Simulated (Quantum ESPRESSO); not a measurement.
# ZnSe: band edges, effective masses and transport, part 4 of 5

Aim: where do the bands of ZnSe have their extrema, how heavy are electrons and holes, and what Seebeck coefficient follows?

Quantum ESPRESSO 7.5; DFT PBEsol, scalar-relativistic, plane waves, GBRV ultrasoft pseudopotentials.

So far, gap on the ground-state mesh (eV): step 2 (a first look on a coarse mesh) 1.16; step 3 (relaxation) 1.24. The relaxed cell has a = 5.628 Å (conventional setting).

**5. Band mesh and path**

A mesh of 18×18×18 points at fixed density shows where the extrema lie and feeds the interpolation.

nscf.in reads:

```
&CONTROL
  verbosity = 'high'
  calculation = 'nscf'
  prefix      = 'x'
  outdir      = './tmp'
  pseudo_dir  = './pseudo'
/
&SYSTEM
  nbnd = 21
  ibrav       = 0
  nat         = 2
  ntyp        = 2
  ecutwfc     = 45.0
  ecutrho     = 270.0
  occupations = 'fixed'
/
&ELECTRONS
  diago_full_acc = .true.
  diago_thr_init = 1.0d-9
  conv_thr         = 1.0d-12
  mixing_beta      = 0.7
  electron_maxstep = 100
/
ATOMIC_SPECIES
 Se     78.9710  Se.upf
 Zn     65.3800  Zn.upf
CELL_PARAMETERS angstrom
     0.000000000    2.814095879    2.814095879
     2.814095879    0.000000000    2.814095879
     2.814095879    2.814095879    0.000000000
ATOMIC_POSITIONS crystal
 Se     0.000000000   0.000000000   0.000000000
 Zn     0.250000000   0.250000000   0.250000000
K_POINTS automatic
 18 18 18 0 0 0
```

The run is started by

```bash
> OMP_NUM_THREADS=1 mpirun -n 4 pw.x -nk 4 -in nscf.in > nscf.out
```

What it wrote:

```text
[banner, memory and clock lines left out]
Program PWSCF v.7.5

     Atomic positions and unit cell read from directory:
     ./tmp/x.save/

     Message from routine setup:
     using ibrav=0 with symmetry is DISCOURAGED, use correct ibrav instead

     G-vector sticks info

     bravais-lattice index     =            0
     lattice parameter (alat)  =       7.5206  a.u.
     unit-cell volume          =     300.7761 (a.u.)^3
     number of atoms/cell      =            2
     number of atomic types    =            2
     number of electrons       =        26.00
     number of Kohn-Sham states=           21
     kinetic-energy cutoff     =      45.0000  Ry
     charge density cutoff     =     270.0000  Ry
     Exchange-correlation= SLA  PW   PSX  PSC
                           (   1   4  10   8   0   0   0)

     celldm(1)=   7.520605  celldm(2)=   0.000000  celldm(3)=   0.000000
     celldm(4)=   0.000000  celldm(5)=   0.000000  celldm(6)=   0.000000

     crystal axes: (cart. coord. in units of alat)
               a(1) = (   0.000000   0.707107   0.707107 )
               a(2) = (   0.707107   0.000000   0.707107 )
               a(3) = (   0.707107   0.707107   0.000000 )

     reciprocal axes: (cart. coord. in units 2 pi/alat)
               b(1) = ( -0.707107  0.707107  0.707107 )
               b(2) = (  0.707107 -0.707107  0.707107 )
               b(3) = (  0.707107  0.707107 -0.707107 )

     PseudoPot. # 1 for Se read from file:
     ./pseudo/Se.upf
     Pseudo is Ultrasoft + core correction, Zval =  6.0
     Using radial grid of  877 points,  6 beta functions with:
                l(1) =   0
                l(2) =   0
                l(3) =   1
                l(4) =   1
                l(5) =   2
                l(6) =   2
     Q(r) pseudized with  8 coefficients,  rinner =    1.300   1.300   1.300
                                                       1.300   1.300

     PseudoPot. # 2 for Zn read from file:
     ./pseudo/Zn.upf
     Pseudo is Ultrasoft, Zval = 20.0
     Using radial grid of  943 points,  6 beta functions with:
                l(1) =   0
                l(2) =   0
                l(3) =   1
                l(4) =   1
                l(5) =   2
                l(6) =   2
     Q(r) pseudized with  8 coefficients,  rinner =    1.100   1.100   1.100
                                                       1.100   1.100

     atomic species   valence    mass     pseudopotential
     Se                6.00    78.97100     Se( 1.00)
     Zn               20.00    65.38000     Zn( 1.00)

     24 Sym. Ops. (no inversion) found

   Cartesian axes

     site n.     atom                  positions (alat units)
         1        Se     tau(   1) = (   0.0000000   0.0000000   0.0000000  )
         2        Zn     tau(   2) = (   0.3535534   0.3535534   0.3535534  )

   Crystallographic axes

     site n.     atom                  positions (cryst. coord.)
         1        Se     tau(   1) = (  0.0000000  0.0000000  0.0000000  )
         2        Zn     tau(   2) = (  0.2500000  0.2500000  0.2500000  )

     number of k points=   195
                       cart. coord. in units 2pi/alat
        k(    1) = (   0.0000000   0.0000000   0.0000000), wk =   0.0003429
        k(    2) = (   0.0392837   0.0392837  -0.0392837), wk =   0.0027435
        k(    3) = (   0.0785674   0.0785674  -0.0785674), wk =   0.0027435
        k(    4) = (   0.1178511   0.1178511  -0.1178511), wk =   0.0027435
        k(    5) = (   0.1571348   0.1571348  -0.1571348), wk =   0.0027435
        k(    6) = (   0.1964186   0.1964186  -0.1964186), wk =   0.0027435
        [...]

                       cryst. coord.
        k(    1) = (   0.0000000   0.0000000   0.0000000), wk =   0.0003429
        k(    2) = (  -0.0000000  -0.0000000   0.0555556), wk =   0.0027435
        k(    3) = (  -0.0000000  -0.0000000   0.1111111), wk =   0.0027435
        k(    4) = (   0.0000000   0.0000000   0.1666667), wk =   0.0027435
        k(    5) = (  -0.0000000  -0.0000000   0.2222222), wk =   0.0027435
        k(    6) = (  -0.0000000  -0.0000000   0.2777778), wk =   0.0027435
        [...]

     Dense  grid:    22419 G-vectors     FFT dimensions: (  40,  40,  40)

     Smooth grid:    12195 G-vectors     FFT dimensions: (  36,  36,  36)

     Dynamical RAM for                 wfc:       0.49 MB

     Dynamical RAM for     wfc (w. buffer):       0.49 MB

     Dynamical RAM for           str. fact:       0.68 MB

     Dynamical RAM for           local pot:       0.00 MB

     Dynamical RAM for          nlocal pot:       0.84 MB

     Dynamical RAM for                qrad:       2.64 MB

     Dynamical RAM for          rho,v,vnew:       2.49 MB

     Dynamical RAM for           G-vectors:       1.38 MB

     Dynamical RAM for          h,s,v(r/c):       0.08 MB

     Dynamical RAM for          <psi|beta>:       0.01 MB

     Dynamical RAM for                 psi:       0.98 MB

     Dynamical RAM for                hpsi:       0.98 MB

     Dynamical RAM for                spsi:       0.98 MB

     Dynamical RAM for      wfcinit/wfcrot:       0.99 MB

     Dynamical RAM for           addusdens:      16.25 MB

     The potential is recalculated from file :
     ./tmp/x.save/charge-density

     Starting wfcs are   17 randomized atomic wfcs +    4 random wfcs

     Band Structure Calculation
     Davidson diagonalization with overlap

     Computing kpt #:     1  of    49 on this pool

     Computing kpt #:     2  of    49 on this pool

     Computing kpt #:     3  of    49 on this pool

     Computing kpt #:     4  of    49 on this pool

     Computing kpt #:     5  of    49 on this pool

     Computing kpt #:     6  of    49 on this pool

     Computing kpt #:     7  of    49 on this pool

     Computing kpt #:     8  of    49 on this pool

     Computing kpt #:     9  of    49 on this pool

     Computing kpt #:    10  of    49 on this pool

     Computing kpt #:    11  of    49 on this pool

     Computing kpt #:    12  of    49 on this pool

     Computing kpt #:    13  of    49 on this pool

     Computing kpt #:    14  of    49 on this pool

     Computing kpt #:    15  of    49 on this pool

     Computing kpt #:    16  of    49 on this pool

[...]
Computing kpt #:    42  of    49 on this pool

     Computing kpt #:    43  of    49 on this pool

     Computing kpt #:    44  of    49 on this pool

     Computing kpt #:    45  of    49 on this pool

     Computing kpt #:    46  of    49 on this pool

     Computing kpt #:    47  of    49 on this pool

     Computing kpt #:    48  of    49 on this pool

     Computing kpt #:    49  of    49 on this pool

     ethr =  1.00E-09,  avg # of iterations = 37.8

     End of band structure calculation

          k = 0.0000 0.0000 0.0000 (  1471 PWs)   bands (ev):

  -118.4569 -72.7846 -72.7846 -72.7846  -6.9238  -0.1305  -0.1305  -0.1305
     0.2615   0.2615   6.5074   6.5074   6.5074   7.7518  12.2372  12.2372
    12.2372  16.3203  18.0074  18.0074  19.4523

          k = 0.0393 0.0393-0.0393 (  1471 PWs)   bands (ev):

  -118.4569 -72.7846 -72.7846 -72.7846  -6.9024  -0.1301  -0.1270  -0.1270
     0.2610   0.2610   6.0926   6.4733   6.4733   8.1042  12.1957  12.2954
    12.2954  16.5416  17.7135  17.7135  19.2349

          k = 0.0786 0.0786-0.0786 (  1504 PWs)   bands (ev):

  -118.4570 -72.7849 -72.7847 -72.7847  -6.8396  -0.1276  -0.1172  -0.1172
     0.2600   0.2600   5.3425   6.3783   6.3783   8.6434  12.1619  12.4515
    12.4515  17.0715  17.2548  17.2548  18.8705

          k = 0.1179 0.1179-0.1179 (  1525 PWs)   bands (ev):

  -118.4570 -72.7849 -72.7848 -72.7848  -6.7403  -0.1185  -0.1026  -0.1026
     0.2593   0.2593   4.5389   6.2414   6.2414   9.0319  12.3097  12.6534
    12.6534  16.9291  16.9291  17.4037  18.9795

     [... levels at further points cut ...]
          k =-0.7071 0.3143-0.0000 (  1552 PWs)   bands (ev):

  -118.4570 -72.7851 -72.7850 -72.7849  -5.7987  -0.0170   0.0890   0.2061
     0.2441   0.5739   1.6779   3.6375   3.7145  11.6764  11.9863  13.6430
    14.2364  18.2782  20.4043  20.5751  21.2754

     highest occupied, lowest unoccupied level (ev):     6.5074    7.7518

     XML data file, pseudopotentials, collected wavefunctions
```

Elapsed: 10 s, on 4 MPI ranks of AMD EPYC 9R45, shared host; peak memory 0.08 GiB; 39 s of CPU time.

Numbers from this step:

* gap on the band mesh: 1.244 eV

**6. Bands along a path**

The levels are followed along a path through the zone.

A path through the symmetry points, for the eye.

bands.in, as its differences from nscf.in of step 5:

```diff
@@ -2,3 +2,3 @@
   verbosity = 'high'
-  calculation = 'nscf'
+  calculation = 'bands'
   prefix      = 'x'
@@ -33,3 +33,12 @@
  Zn     0.250000000   0.250000000   0.250000000
-K_POINTS automatic
- 18 18 18 0 0 0
+K_POINTS crystal
+ 50
+   0.000000000  0.000000000  0.000000000 1
+  -0.062500000 -0.062500000  0.000000000 1
+  -0.125000000 -0.125000000  0.000000000 1
+  -0.187500000 -0.187500000  0.000000000 1
+  -0.250000000 -0.250000000  0.000000000 1
+  -0.312500000 -0.312500000  0.000000000 1
+  -0.375000000 -0.375000000  0.000000000 1
+  -0.437500000 -0.437500000  0.000000000 1
+      [... 42 more points cut here ...]
```

The run is started by

```bash
> OMP_NUM_THREADS=1 mpirun -n 4 pw.x -nk 4 -in bands.in > bands.out
```

What it wrote:

```text
[banner, memory and clock lines left out]
Program PWSCF v.7.5

     Atomic positions and unit cell read from directory:
     ./tmp/x.save/

     Message from routine setup:
     using ibrav=0 with symmetry is DISCOURAGED, use correct ibrav instead

     G-vector sticks info

     bravais-lattice index     =            0
     lattice parameter (alat)  =       7.5206  a.u.
     unit-cell volume          =     300.7761 (a.u.)^3
     number of atoms/cell      =            2
     number of atomic types    =            2
     number of electrons       =        26.00
     number of Kohn-Sham states=           21
     kinetic-energy cutoff     =      45.0000  Ry
     charge density cutoff     =     270.0000  Ry
     Exchange-correlation= SLA  PW   PSX  PSC
                           (   1   4  10   8   0   0   0)

     celldm(1)=   7.520605  celldm(2)=   0.000000  celldm(3)=   0.000000
     celldm(4)=   0.000000  celldm(5)=   0.000000  celldm(6)=   0.000000

     crystal axes: (cart. coord. in units of alat)
               a(1) = (   0.000000   0.707107   0.707107 )
               a(2) = (   0.707107   0.000000   0.707107 )
               a(3) = (   0.707107   0.707107   0.000000 )

     reciprocal axes: (cart. coord. in units 2 pi/alat)
               b(1) = ( -0.707107  0.707107  0.707107 )
               b(2) = (  0.707107 -0.707107  0.707107 )
               b(3) = (  0.707107  0.707107 -0.707107 )

     PseudoPot. # 1 for Se read from file:
     ./pseudo/Se.upf
     Pseudo is Ultrasoft + core correction, Zval =  6.0
     Using radial grid of  877 points,  6 beta functions with:
                l(1) =   0
                l(2) =   0
                l(3) =   1
                l(4) =   1
                l(5) =   2
                l(6) =   2
     Q(r) pseudized with  8 coefficients,  rinner =    1.300   1.300   1.300
                                                       1.300   1.300

     PseudoPot. # 2 for Zn read from file:
     ./pseudo/Zn.upf
     Pseudo is Ultrasoft, Zval = 20.0
     Using radial grid of  943 points,  6 beta functions with:
                l(1) =   0
                l(2) =   0
                l(3) =   1
                l(4) =   1
                l(5) =   2
                l(6) =   2
     Q(r) pseudized with  8 coefficients,  rinner =    1.100   1.100   1.100
                                                       1.100   1.100

     atomic species   valence    mass     pseudopotential
     Se                6.00    78.97100     Se( 1.00)
     Zn               20.00    65.38000     Zn( 1.00)

     24 Sym. Ops. (no inversion) found

   Cartesian axes

     site n.     atom                  positions (alat units)
         1        Se     tau(   1) = (   0.0000000   0.0000000   0.0000000  )
         2        Zn     tau(   2) = (   0.3535534   0.3535534   0.3535534  )

   Crystallographic axes

     site n.     atom                  positions (cryst. coord.)
         1        Se     tau(   1) = (  0.0000000  0.0000000  0.0000000  )
         2        Zn     tau(   2) = (  0.2500000  0.2500000  0.2500000  )

     number of k points=    50
                       cart. coord. in units 2pi/alat
        k(    1) = (   0.0000000   0.0000000   0.0000000), wk =   0.0400000
        k(    2) = (   0.0000000   0.0000000  -0.0883883), wk =   0.0400000
        k(    3) = (   0.0000000   0.0000000  -0.1767767), wk =   0.0400000
        k(    4) = (   0.0000000   0.0000000  -0.2651650), wk =   0.0400000
        k(    5) = (   0.0000000   0.0000000  -0.3535534), wk =   0.0400000
        k(    6) = (  -0.0000000  -0.0000000  -0.4419417), wk =   0.0400000
        [...]

                       cryst. coord.
        k(    1) = (   0.0000000   0.0000000   0.0000000), wk =   0.0400000
        k(    2) = (  -0.0625000  -0.0625000   0.0000000), wk =   0.0400000
        k(    3) = (  -0.1250000  -0.1250000   0.0000000), wk =   0.0400000
        k(    4) = (  -0.1875000  -0.1875000   0.0000000), wk =   0.0400000
        k(    5) = (  -0.2500000  -0.2500000   0.0000000), wk =   0.0400000
        k(    6) = (  -0.3125000  -0.3125000  -0.0000000), wk =   0.0400000
        [...]

     Dense  grid:    22419 G-vectors     FFT dimensions: (  40,  40,  40)

     Smooth grid:    12195 G-vectors     FFT dimensions: (  36,  36,  36)

     Dynamical RAM for                 wfc:       0.49 MB

     Dynamical RAM for     wfc (w. buffer):       0.49 MB

     Dynamical RAM for           str. fact:       0.68 MB

     Dynamical RAM for           local pot:       0.00 MB

     Dynamical RAM for          nlocal pot:       0.84 MB

     Dynamical RAM for                qrad:       2.64 MB

     Dynamical RAM for          rho,v,vnew:       2.49 MB

     Dynamical RAM for           G-vectors:       1.38 MB

     Dynamical RAM for          h,s,v(r/c):       0.08 MB

     Dynamical RAM for          <psi|beta>:       0.01 MB

     Dynamical RAM for                 psi:       0.98 MB

     Dynamical RAM for                hpsi:       0.98 MB

     Dynamical RAM for                spsi:       0.98 MB

     Dynamical RAM for      wfcinit/wfcrot:       0.99 MB

     Dynamical RAM for           addusdens:      16.25 MB

     The potential is recalculated from file :
     ./tmp/x.save/charge-density

     Starting wfcs are   17 randomized atomic wfcs +    4 random wfcs

     Band Structure Calculation
     Davidson diagonalization with overlap

     Computing kpt #:     1  of    13 on this pool

     Computing kpt #:     2  of    13 on this pool

     Computing kpt #:     3  of    13 on this pool

     Computing kpt #:     4  of    13 on this pool

     Computing kpt #:     5  of    13 on this pool

     Computing kpt #:     6  of    13 on this pool

     Computing kpt #:     7  of    13 on this pool

     Computing kpt #:     8  of    13 on this pool

     Computing kpt #:     9  of    13 on this pool

     Computing kpt #:    10  of    13 on this pool

     Computing kpt #:    11  of    13 on this pool

     Computing kpt #:    12  of    13 on this pool

     Computing kpt #:    13  of    13 on this pool

     ethr =  1.00E-09,  avg # of iterations = 36.7

     End of band structure calculation

          k = 0.0000 0.0000 0.0000 (  1471 PWs)   bands (ev):

  -118.4569 -72.7846 -72.7846 -72.7846  -6.9238  -0.1305  -0.1305  -0.1305
     0.2615   0.2615   6.5074   6.5074   6.5074   7.7518  12.2372  12.2372
    12.2372  16.3203  18.0074  18.0074  19.4523

          k = 0.0000 0.0000-0.0884 (  1487 PWs)   bands (ev):

  -118.4569 -72.7848 -72.7846 -72.7846  -6.8877  -0.1339  -0.1226  -0.1226
     0.2580   0.2634   5.9799   6.3830   6.3830   8.3163  11.9968  12.4223
    12.4223  16.6637  17.1658  18.0631  19.5941

          k = 0.0000 0.0000-0.1768 (  1515 PWs)   bands (ev):

  -118.4570 -72.7849 -72.7847 -72.7847  -6.7826  -0.1425  -0.0993  -0.0993
     0.2489   0.2690   5.1491   6.0590   6.0590   9.2249  11.4596  12.9285
    12.9285  15.8624  17.6784  18.2293  20.0188

          k = 0.0000 0.0000-0.2652 (  1523 PWs)   bands (ev):

  -118.4570 -72.7849 -72.7848 -72.7848  -6.6187  -0.1512  -0.0622  -0.0622
     0.2378   0.2773   4.3290   5.6344   5.6344  10.0405  10.8656  13.6574
    13.6574  14.9493  18.5037  18.9230  20.7231

     [... levels at further points cut ...]
          k = 0.0000 0.0000-0.7071 (  1524 PWs)   bands (ev):

  -118.4570 -72.7850 -72.7849 -72.7849  -5.8041  -0.1185   0.1366   0.1366
     0.3129   0.4440   1.6262   4.2204   4.2204   9.3005   9.8785  17.2521
    17.8268  17.8268  20.5238  20.9957  20.9957

     XML data file, pseudopotentials, collected wavefunctions
```

Wall time 3.5 s (4 MPI ranks); peak memory 0.09 GiB; 13 s of CPU time.

The electronic bands at the labelled points (eV, zero at the Fermi or highest occupied level of the dense run; v1 is the highest filled band, c1 the lowest empty one):

| point | v3 | v2 | v1 | c1 | c2 | c3 | c4 |
| --- | --- | --- | --- | --- | --- | --- | --- |
| Γ | 0.00 | 0.00 | 0.00 | 1.24 | 5.73 | 5.73 | 5.73 |
| halfway | -2.95 | -1.31 | -1.31 | 3.82 | 3.97 | 8.02 | 8.02 |
| X | -4.88 | -2.29 | -2.29 | 2.79 | 3.37 | 10.74 | 11.32 |
| halfway | -4.87 | -2.69 | -2.18 | 3.09 | 3.98 | 9.96 | 10.54 |
| U | -4.86 | -3.24 | -1.88 | 3.45 | 5.57 | 8.99 | 9.28 |
| jump to K | -4.86 | -3.24 | -1.88 | 3.45 | 5.57 | 8.99 | 9.28 |
| halfway | -3.43 | -1.83 | -0.52 | 3.79 | 5.88 | 6.56 | 6.63 |
| Γ | 0.00 | 0.00 | 0.00 | 1.24 | 5.73 | 5.73 | 5.73 |
| halfway | -3.14 | -0.50 | -0.50 | 2.70 | 6.38 | 6.38 | 6.51 |
| L | -5.42 | -0.91 | -0.91 | 2.48 | 6.31 | 6.31 | 8.45 |
| halfway | -5.06 | -2.52 | -1.54 | 4.22 | 5.41 | 7.39 | 8.63 |
| W | -4.83 | -2.89 | -2.81 | 5.36 | 5.61 | 6.91 | 7.58 |
| halfway | -4.86 | -2.60 | -2.56 | 3.71 | 4.24 | 9.21 | 9.28 |
| X | -4.88 | -2.29 | -2.29 | 2.79 | 3.37 | 10.74 | 11.32 |

The electronic bands as a text plot (rows in eV, shown from -5.4 to 5.7 only):

```
    5.5 |++               +      ++++++++++          +++++++
    5.0 |  ++            +                              ++ ++
    4.6 |    +                                         +    +
    4.1 |     ++++     ++   ++++                      +      ++
    3.6 |    +++  +++ +   ++    +                    +       + ++
    3.2 |       +++  + +++       ++                 +         ++
    2.7 |  ++      ++++            ++      ++++++ ++            +
    2.2 |                                ++      +
    1.8 | +                          +  +
    1.3 |+                            ++
    0.9 |
    0.4 |
   -0.1 |**                      **********
   -0.5 | ***                   *  ***  *  ****
   -1.0 |    *              **** **            ******
   -1.5 |  ** **           *       **    **         ***
   -1.9 |       ***     ***     *                    * *
   -2.4 |    *     *****      ** **        *          * **   ****
   -2.9 |     **       **   **                         ******
   -3.3 |                ***    *           *
   -3.8 |       **                           **
   -4.3 |         *           **
   -4.7 |          ***********                 *       **********
   -5.2 |                                       *******
         Γ           X  U|K            Γ         L        W     X
```

On this path the gap is direct, 1.24 eV, with the valence top at Γ and the conduction bottom at Γ.

(Continued in part 5 of 5.)

[Launcher and loader lines and one remark on files are left out of these logs.]

[Logs are printed without paths, hosts, clocks, repeated set-up lines and the standing remarks that a program may print on its own settings, such as how far it seeks lower states.]

[Hosts, paths, dates, database ids (printed as entryN), source tags and the programs' standing remarks are cut or masked in the printed files.]
